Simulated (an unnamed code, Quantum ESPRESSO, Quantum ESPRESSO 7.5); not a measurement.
# Gate doping of 1T-SnO2, 1 layer

Aim: where the induced charge goes and how the bands change when 1T-SnO2, 1 layer is doped by a gate.

Method: plane-wave DFT, LDA, GBRV ultrasoft pseudopotentials (geometry by the unnamed code with PAW datasets; geometry under PBE), in Quantum ESPRESSO 7.5.

### 1. The structure

The cell holds 3 atoms: 2 O and 1 Sn. Its edges and angles: a = 3.220 Å, b = 3.220 Å, c = 23.789 Å, α = 90.0°, β = 90.0°, γ = 120.0°. It derives from SnO2. Vacuum lies along c.

This sheet is a model structure: its symmetry is held, and its stability is not tested here.

### 2. Geometry from the unnamed code

The geometry comes first, from a plane-wave PAW code, so that the later runs on this slab share one structure.

input.yaml

```yaml
crystal:
  lattice:
    - [3.22, 0.0, 0.0]
    - [-1.61, 2.7886018002, 0.0]
    - [0.0, 0.0, 23.788854382]
  atoms:
    - { symbol: O, position: [0.6666666667, 0.3333333333, 0.462401418] }
    - { symbol: Sn, position: [0.0, 0.0, 0.5] }
    - { symbol: O, position: [0.3333333333, 0.6666666667, 0.537598582] }
kpoints:
  mp_grid: { grid: [12, 12, 1] }
hamiltonian:
  xc: pbe
scf:
  occupations: { method: fermi_dirac, width: 0.05 }
  convergence: { dr2_threshold: 1.0e-08 }
efield:
  axis: 3
  dipole_correction: true
  ramp_position: 0.97
  ramp_width: 0.04
relax:
  f_tol: 0.01
  cell: { fix: [c, alpha, beta] }
output:
  write_potential: true
  write_density: true
  volumetric_format: npy
```

Launch:

```bash
> dft run input.yaml --threads 4 --pin off --max-ram 8192MiB --backend cpu --events-out ev --progress --plain --runs-dir out
```

Numbers of over 12 decimals in the logs are rounded to 6 here.

The log of the run:

```text
Warning: relax.cell: scf.convergence.dr2_threshold = 1e-8 eV is looser than the 3e-10 eV advised for a relaxation that steers and ends on the stress (1e-10 eV for each atom of the cell: 3). What an SCF threshold leaves in a stress goes as its square root, and in the free energy as the threshold itself, and one threshold admits the most on a small cell: [figures from the program's tests cut] Set scf.convergence.dr2_threshold to 3e-10 eV or tighter. The threshold is an SCF's pass mark: one that does not reach it within its budget of iterations ends unconverged, or closes short of it on a stop that the run arms, and scf.convergence.dr2_threshold's page says what that costs each kind of run
Engine: dft, aarch64-unknown-linux-gnu
Pseudopotentials: kind: paw
Pseudopotential: O, paw, valence charge 6, recommended cutoff 420 eV (normal), O.paw
Pseudopotential: Sn, paw, valence charge 14, recommended cutoff 420 eV (normal), Sn.paw
Functional definition: PBE
  parameter kappa = 0.804
  parameter beta = 0.066725
  exchange = pbe_x(kappa = kappa, mu = beta*pi^2/3)
  correlation = pbe_c(beta = beta)
Crystal: 3 atoms, lattice volume = 213.607 Å³
Basis set: ecut = 420 eV, 4255 PW (Γ), exchange–correlation on 48×48×320 points (8 copies of the dense FFT grid, shifted against one another)
Bands: 17, of which v1, the nominal top of the filled ones, is band 13 counted from 1 (12 counted from 0)
Symmetry: 6 space group operations
k-points: 19 of 144 (time reversal used)
Non-local potential: O, projectors of the file, l = 0: 2, l = 1: 2, l = 2: 1
Non-local potential: Sn, projectors of the file, l = 0: 2, l = 1: 2, l = 2: 2, l = 3: 2
PAW form: soft (Blöchl's): semilocal exchange-correlation on the pseudo side does not see the compensation charge
PAW one-centre angular grid: O, 110 points (default); XC on 64 Gauss nodes
PAW one-centre angular grid: Sn, 590 points (default); XC on 64 Gauss nodes
Initial density: superposition of atomic densities (neutral atoms: chi_scale 0, normalization atom), corrected by the library's trained network
Initial wavefunctions: pseudopotential atomic-orbital guess
Functional: x = pbe(κ = 0.804, μ = 0.219515), c = pbe(β = 0.066725)
SCF iter   1: F=—  HF=-7158.317843 eV  |F-HF|=—  |Δ(HF+E_count)|=         —  Δρ=1.26e-3  dr2=2.49e-3  ethr=1.77e-3  p=0.000 e·Å  D=1.39e-6 V/Å  ΔV_dip=-0.00 eV  dr2_dipole=1.41e-9  V_vac-E_F(+/−)=6.28/6.28 eV  ⟨swp⟩=8.6  Hψ=2170  notcnv=0
efield: sawtooth ramp at fractional position 0.9700 (set: `efield.ramp_position`, or a place that a band, a saddle search or an elastic batch's reference lends), width 0.0400; the density the first Hamiltonian is built on has a dipole p = 0.000 e·Å; the dipole correction subtracts the counter field D = 1.39e-6 V/Å, which shifts the + side's vacuum level by -0.00 eV against the − side's; the planar-averaged density in the ramp window peaks in size at 1.9e-6 e/Å³
preconditioner: auto → none  [insulator: Δε(μ)=2.773 eV  Ē_g=19.319 eV  σ=0.050 eV  W_gap=1.00  n_scr=14 (ndim 8)  ℏωp=13.0 eV  f_vac=0.797  D(μ)=0.00/eV (n_scr^D=0)  ε∞_Penn≈1.4]
SCF iter   2: F=—  HF=-7158.317179 eV  |F-HF|=—  |Δ(HF+E_count)|=   6.64e-4  Δρ=7.27e-4  dr2=4.33e-4  ethr=9.58e-6  p=0.000 e·Å  D=2.58e-5 V/Å  ΔV_dip=-0.00 eV  dr2_dipole=1.22e-8  V_vac-E_F(+/−)=6.38/6.38 eV  ⟨swp⟩=3.6  Hψ=914  notcnv=0
SCF iter   3: F=—  HF=-7158.317284 eV  |F-HF|=—  |Δ(HF+E_count)|=   1.05e-4  Δρ=3.05e-4  dr2=1.15e-4  ethr=1.67e-6  p=-0.000 e·Å  D=-4.55e-5 V/Å  ΔV_dip=0.00 eV  dr2_dipole=3.86e-8  V_vac-E_F(+/−)=6.38/6.38 eV  ⟨swp⟩=2.1  Hψ=481  notcnv=0
SCF iter   4: F=—  HF=-7158.317344 eV  |F-HF|=—  |Δ(HF+E_count)|=   5.99e-5  Δρ=8.67e-5  dr2=5.74e-6  ethr=4.41e-7  p=0.000 e·Å  D=7.09e-5 V/Å  ΔV_dip=-0.00 eV  dr2_dipole=6.90e-8  V_vac-E_F(+/−)=6.39/6.39 eV  ⟨swp⟩=2.6  Hψ=510  notcnv=0
SCF iter   5: F=—  HF=-7158.317311 eV  |F-HF|=—  |Δ(HF+E_count)|=   3.30e-5  Δρ=4.69e-5  dr2=6.82e-6  ethr=2.21e-8  p=-0.000 e·Å  D=-1.60e-4 V/Å  ΔV_dip=0.00 eV  dr2_dipole=4.24e-7  V_vac-E_F(+/−)=6.39/6.39 eV  ⟨swp⟩=3.6  Hψ=792  notcnv=0
SCF iter   6: F=—  HF=-7158.317310 eV  |F-HF|=—  |Δ(HF+E_count)|=   7.40e-7  Δρ=8.34e-6  dr2=9.75e-8  ethr=2.21e-8  p=0.000 e·Å  D=1.79e-5 V/Å  ΔV_dip=-0.00 eV  dr2_dipole=2.03e-9  V_vac-E_F(+/−)=6.39/6.39 eV  ⟨swp⟩=2.4  Hψ=419  notcnv=0
SCF iter   7: F=—  HF=-7158.317311 eV  |F-HF|=—  |Δ(HF+E_count)|=   4.07e-7  Δρ=2.12e-6  dr2=1.02e-8  ethr=3.85e-11  p=0.000 e·Å  D=9.26e-6 V/Å  ΔV_dip=-0.00 eV  dr2_dipole=4.83e-10  V_vac-E_F(+/−)=6.39/6.39 eV  ⟨swp⟩=9.7  Hψ=2730  notcnv=0
SCF iter   8: F=-7158.317311 eV  HF=-7158.317311 eV  |F-HF|=7.76e-10  |Δ(HF+E_count)|=   3.28e-9  Δρ=7.56e-7  dr2=6.96e-10  ethr=3.85e-11  p=0.000 e·Å  D=2.42e-6 V/Å  ΔV_dip=-0.00 eV  dr2_dipole=2.62e-13  V_vac-E_F(+/−)=6.39/6.39 eV  ⟨swp⟩=9.9  Hψ=2293  notcnv=0
SCF 1 converged in 8 iterations: F = -7158.317311 eV  dr2 = 6.96e-10
  greatest PAW one-centre occupation: 0.996 electrons in one spin orbital (limit 2), on the Sn atom at site 1 (counted from 0), in its partial waves of l = 2
relax step   1: F+E_penalty+E_count = -7158.31731053 eV  Δ(F+E_penalty+E_count) = +0.000e0 eV  max|allowed force component| = 1.725e0 eV/Å  Δτ_max = 0.0000 Å  P = +2.339 GPa  Ω = 213.607 Å³  fix = [c, alpha, beta]  reactions: c +2.307 GPa  (8 SCF iters, accepted)
Crystal: 3 atoms, lattice volume = 210.873 Å³
Basis set: ecut = 420 eV, 4159 PW (Γ), exchange–correlation on 48×48×320 points (8 copies of the dense FFT grid, shifted against one another)
Initial density: handed on by an earlier stage of this run
Initial wavefunctions: those handed on with the density
iter 1 solved again at ethr=7.92e-4 eV; its pass at ethr=3.10e-3 eV (dr2=2.06e-1 eV) is discarded
SCF iter   1: F=—  HF=-7158.590816 eV  |F-HF|=—  |Δ(HF+E_count)|=         —  Δρ=1.05e-2  dr2=2.03e-1  ethr=7.92e-4  p=-0.000 e·Å  D=-1.50e-6 V/Å  ΔV_dip=0.00 eV  dr2_dipole=3.61e-13  V_vac-E_F(+/−)=6.34/6.34 eV  ⟨swp⟩=1.2  Hψ=2446  notcnv=0
efield: sawtooth ramp at fractional position 0.9700 (set: `efield.ramp_position`, or a place that a band, a saddle search or an elastic batch's reference lends), width 0.0400; the density the first Hamiltonian is built on has a dipole p = -0.000 e·Å; the dipole correction subtracts the counter field D = -1.50e-6 V/Å, which shifts the + side's vacuum level by +0.00 eV against the − side's; the planar-averaged density in the ramp window peaks in size at 1.1e-6 e/Å³
[...]
SCF iter   5: F=—  HF=-7158.520569 eV  |F-HF|=—  |Δ(HF+E_count)|=   6.63e-6  Δρ=2.21e-5  dr2=4.77e-7  ethr=4.69e-8  p=0.000 e·Å  D=3.93e-6 V/Å  ΔV_dip=-0.00 eV  dr2_dipole=4.70e-10  V_vac-E_F(+/−)=6.91/6.91 eV  ⟨swp⟩=2.4  Hψ=467  notcnv=0
SCF iter   6: F=—  HF=-7158.520534 eV  |F-HF|=—  |Δ(HF+E_count)|=   3.52e-5  Δρ=4.67e-6  dr2=4.70e-8  ethr=1.83e-9  p=-0.000 e·Å  D=-1.19e-5 V/Å  ΔV_dip=0.00 eV  dr2_dipole=2.70e-9  V_vac-E_F(+/−)=6.91/6.91 eV  ⟨swp⟩=2.7  Hψ=579  notcnv=0
SCF iter   7: F=—  HF=-7158.520534 eV  |F-HF|=—  |Δ(HF+E_count)|=   1.57e-8  Δρ=4.65e-6  dr2=7.02e-8  ethr=3.85e-11  p=0.000 e·Å  D=1.44e-5 V/Å  ΔV_dip=-0.00 eV  dr2_dipole=5.08e-9  V_vac-E_F(+/−)=6.91/6.91 eV  ⟨swp⟩=11.2  Hψ=2428  notcnv=0
SCF iter   8: F=-7158.520534 eV  HF=-7158.520534 eV  |F-HF|=8.55e-11  |Δ(HF+E_count)|=   9.10e-9  Δρ=3.62e-7  dr2=2.11e-10  ethr=3.85e-11  p=-0.000 e·Å  D=-3.48e-7 V/Å  ΔV_dip=0.00 eV  dr2_dipole=3.40e-12  V_vac-E_F(+/−)=6.91/6.91 eV  ⟨swp⟩=8.7  Hψ=2369  notcnv=0
SCF 3 converged in 8 iterations: F = -7158.520534 eV  dr2 = 2.11e-10
relax step   3: F+E_penalty+E_count = -7158.52053357 eV  Δ(F+E_penalty+E_count) = -3.916e-3 eV  max|allowed force component| = 2.581e-2 eV/Å  Δτ_max = 0.0163 Å  P = +0.037 GPa  Ω = 214.520 Å³  energy of the carried Pulay correction = -8.621e-4 eV  fix = [c, alpha, beta]  reactions: c +0.033 GPa  (8 SCF iters, accepted)
[...]
relax step   4: F+E_penalty+E_count = -7158.52053245 eV  Δ(F+E_penalty+E_count) = +1.121e-6 eV  max|allowed force component| = 2.680e-3 eV/Å  Δτ_max = 0.0016 Å  P = +0.002 GPa  Ω = 214.576 Å³  energy of the carried Pulay correction = -9.148e-4 eV  fix = [c, alpha, beta]  reactions: c -0.002 GPa  (6 SCF iters, accepted)
Initial wavefunctions: pseudopotential atomic-orbital guess (no wavefunctions were taken with the density)
iter 1 solved again at ethr=5.68e-8 eV; its pass at ethr=3.10e-3 eV (dr2=1.48e-5 eV) is discarded
SCF iter   1: F=—  HF=-7158.521255 eV  |F-HF|=—  |Δ(HF+E_count)|=         —  Δρ=2.68e-5  dr2=1.12e-7  ethr=5.68e-8  p=-0.000 e·Å  D=-5.82e-7 V/Å  ΔV_dip=0.00 eV  dr2_dipole=1.31e-11  V_vac-E_F(+/−)=6.92/6.92 eV  ⟨swp⟩=4.5  Hψ=3434  notcnv=0
efield: sawtooth ramp at fractional position 0.9700 (set: `efield.ramp_position`, or a place that a band, a saddle search or an elastic batch's reference lends), width 0.0400; the density the first Hamiltonian is built on has a dipole p = -0.000 e·Å; the dipole correction subtracts the counter field D = -5.82e-7 V/Å, which shifts the + side's vacuum level by +0.00 eV against the − side's; the planar-averaged density in the ramp window peaks in size at 2.6e-6 e/Å³
preconditioner: auto → none  [insulator: Δε(μ)=2.615 eV  Ē_g=19.167 eV  σ=0.050 eV  W_gap=1.00  n_scr=14 (ndim 8)  ℏωp=12.9 eV  f_vac=0.790  D(μ)=0.00/eV (n_scr^D=0)  ε∞_Penn≈1.5]
SCF iter   2: F=—  HF=-7158.521375 eV  |F-HF|=—  |Δ(HF+E_count)|=   1.20e-4  Δρ=1.31e-5  dr2=3.97e-8  ethr=4.31e-10  p=-0.000 e·Å  D=-2.93e-6 V/Å  ΔV_dip=0.00 eV  dr2_dipole=6.62e-11  V_vac-E_F(+/−)=6.92/6.92 eV  ⟨swp⟩=3.4  Hψ=652  notcnv=0
SCF iter   3: F=—  HF=-7158.521440 eV  |F-HF|=—  |Δ(HF+E_count)|=   6.50e-5  Δρ=5.77e-6  dr2=1.83e-8  ethr=1.53e-10  p=0.000 e·Å  D=3.60e-6 V/Å  ΔV_dip=-0.00 eV  dr2_dipole=4.92e-10  V_vac-E_F(+/−)=6.92/6.92 eV  ⟨swp⟩=3.2  Hψ=575  notcnv=0
SCF iter   4: F=—  HF=-7158.521463 eV  |F-HF|=—  |Δ(HF+E_count)|=   2.30e-5  Δρ=2.45e-6  dr2=1.95e-8  ethr=3.85e-11  p=-0.000 e·Å  D=-9.11e-6 V/Å  ΔV_dip=0.00 eV  dr2_dipole=1.42e-9  V_vac-E_F(+/−)=6.92/6.92 eV  ⟨swp⟩=18.3  Hψ=2933  notcnv=0
SCF iter   5: F=-7158.521465 eV  HF=-7158.521464 eV  |F-HF|=6.78e-7  |Δ(HF+E_count)|=   7.12e-7  Δρ=5.33e-7  dr2=1.59e-10  ethr=3.85e-11  p=-0.000 e·Å  D=-1.12e-6 V/Å  ΔV_dip=0.00 eV  dr2_dipole=1.33e-14  V_vac-E_F(+/−)=6.92/6.92 eV  ⟨swp⟩=10.2  Hψ=2436  notcnv=0
SCF 5 converged in 5 iterations: F = -7158.521465 eV  dr2 = 1.59e-10
relax step   5: F+E_penalty+E_count = -7158.52146472 eV  Δ(F+E_penalty+E_count) = -9.323e-4 eV  max|allowed force component| = 2.685e-3 eV/Å  Δτ_max = 0.0000 Å  P = +0.007 GPa  Ω = 214.576 Å³  fix = [c, alpha, beta]  reactions: c +0.004 GPa  stress off target by 8.47e-3 GPa on what of the cell is left free  SCF on the basis re-selected at this cell (its energy is not comparable with the rows above)  (5 SCF iters)
basis re-selected at this cell: Δ(F+E_penalty+E_count) = -9.323e-4 eV, ΔP = +0.005 GPa vs the last step (what re-selecting the basis moved, of the pressure what is left beyond the Pulay correction that the steps carried, after the strain that the cell walked since its last selection, with what the two solves' SCF thresholds leave and, on support functions, any second-order correction that the steps lacked; it is no m [...]
WARN: The output density's exchange-correlation potential varies sharply where the density is thin. Do not read a vacuum level from v_tot or v_xc, or from such a field of the output density. On a cell that repeats whose density bears no net charge and no dipole along the vacuum's axis use v_es (v_loc + v_h of the components); under efield.dipole_correction with no amplitude use v_es + v_field, which holds any externa [...]
SCF converged after 5 iterations
Free energy (F): -7158.521465 eV
Harris-Foulkes:  -7158.521464 eV  (|F-HF|=6.78e-7)
Internal energy: -7158.521465 eV  (E = F + TS)
E sigma→0 (E₀):  -7158.521465 eV
Fermi energy:    -4.028851 eV
Dipole field:    D = -0.000001 V/Å  (p = -0.000002 e·Å, saw-weighted, corrected)
Work function:   Φ+ = 6.9211 eV   Φ− = 6.9211 eV
Levels:          The Fermi level and band energies are counted from a zero that moves with the ramp; work functions are not
--- Per-component energies (eV) ---
  E_band       = -428.703822
  E_kinetic    = 537.636753
  E_local      = -22081.274239  (includes V_loc(G=0)·N_el)
  E_nonlocal   = 66.362842
  E_hartree    = 10885.902215
  E_xc         = -526.977363
  E_vxc        = -281.119963  (∫ρ·V_xc dr)
  E_paw        = -4462.365700  (= ΣΔE_a)
  E_vpaw       = -442.119181  (= ΣTr[D̂ρ^β])
  E_aug_tail   = 0.004817  (compensation charges beyond the density's cutoff)
  E_efield     = 0.000000  (sawtooth field / dipole correction)
  E_vefield    = 0.000008  (∫n·V_field dr)
  E_ewald      = 8422.189210
  E_smearing   = -0.000000  (= −TS)
  E_closure    = 0.000000  (closes the sum)
  Σ components = -7158.521465   (vs F -7158.521465, Δ=0.00e0)
--- Forces (eV/Å), atoms counted from 1 ---
  atom   1  O      0.00000000    -0.00000000    -0.00268450
  atom   2  Sn    -0.00000000     0.00000000     0.00000437
  atom   3  O     -0.00000000     0.00000000     0.00268059
  max |Σ_I F_I| component: 4.63e-7 eV/Å
--- Stress (GPa, compression-positive) ---
        0.008473       0.000000      -0.000000
        0.000000       0.008473      -0.000000
       -0.000000      -0.000000       0.004261
  P = ⅓ Tr σ = 0.0071 GPa (0.071 kbar)
--- Band table (eV; the first three rows and the last of 19) ---
  k-point 0: bands = [... 9 lower, -6.5827, -6.1470, -6.1470, -5.9842, -2.8114, 0.3288, 2.6441, 2.6893]
  k-point 1: bands = [... 9 lower, -6.7749, -6.3690, -6.0538, -5.7812, -2.4652, 0.5766, 2.7517, 2.8278]
  k-point 2: bands = [... 9 lower, -7.1540, -6.5749, -5.9375, -5.6527, -1.6827, 1.1556, 3.0336, 3.2443]
  k-point 18: bands = [... 9 lower, -8.9119, -7.9486, -5.5701, -5.5701, 0.8102, 4.3854, 4.8790, 4.8790]
--- Relaxed structure (4 steps of the walk, 4 accepted, 1 SCFs on fresh bases) ---
  F+E_penalty+E_count = -7158.52146472 eV   max|allowed force component| = 2.685e-3 eV/Å   (the final SCF, on the basis selected at the relaxed cell)
  cell:  # Å, volume = 214.5757 Å³
    - [3.227291, 0, 0]
    - [-1.613646, 2.794916, 0]
    - [0, 0, 23.788854382]
  atoms:
    - { symbol: O, position: [0.666667, 0.333333, 0.457477] }
    - { symbol: Sn, position: [0, 0, 0.500000] }
    - { symbol: O, position: [0.333333, 0.666667, 0.542523] }
```

Run time: 9.4 s. Hardware: 4 threads of Arm Neoverse V1, shared host; peak memory 0.48 GiB; 35 s of CPU time.

Step by step:

```tsv
step	energy less that of the first step (eV)	largest force component (eV/Å)	pressure (GPa)	volume (Å³)
1	0.0000	1.7252	2.34	213.61
2	-0.1993	0.0261	0.40	210.87
3	-0.2032	0.0258	0.04	214.52
4	-0.2032	0.0027	0.00	214.58
5*	-0.2042	0.0027	0.01	214.58
```

Relaxation steps marked * repeat the geometry before them on a plane-wave basis chosen anew for their cell, so energy and pressure can jump there.

Forces are held to the 6 operations that the run works with; a distortion that breaks them can't arise in this run.

```tsv
cell as run	before	after	change
a (Å)	3.220	3.227	+0.2 %
b (Å)	3.220	3.227	+0.2 %
```

The atoms that moved most (Å, along periodic axes as changes of fractional coordinates times the final cell, across vacuum about the mean position):

```tsv
atom	dx	dy	dz	length
O3	0.000	0.000	0.117	0.117
O1	0.000	0.000	-0.117	0.117
```

The relaxed structure:

```xyz
3
Lattice="3.2273 0.0000 0.0000 -1.6136 2.7949 0.0000 0.0000 0.0000 23.7889" Properties=species:S:1:pos:R:3
O     1.6136    0.9316   10.8828
Sn    0.0000    0.0000   11.8944
O     0.0000    1.8633   12.9060
```

Read from the output:

```
free energy                                                      : -7158.5215 eV
Fermi energy                                                     : -4.029 eV
gap by band count                                                : 2.615 eV
symmetry operations                                              : 6
dipole along the normal                                          : -1.51e-6 e·Å
vacuum level at the upper face over a Fermi level inside the gap : 6.921 eV
vacuum level at the lower face over a Fermi level inside the gap : 6.921 eV
```

(Part 1 of 7 ends here.)

[Logs are printed without paths, hosts, clocks, repeated set-up lines and the standing remarks that a program may print on its own settings, such as how far it seeks lower states.]

[Hosts, paths, dates, database ids (printed as entryN), source tags and the programs' standing remarks are cut or masked in the printed files.]

[Maps of the electrostatic potential energy from the unnamed code leave out the sawtooth potential of an applied field or a dipole correction, so their vacuum need not be flat; planar profiles and work functions include it.]
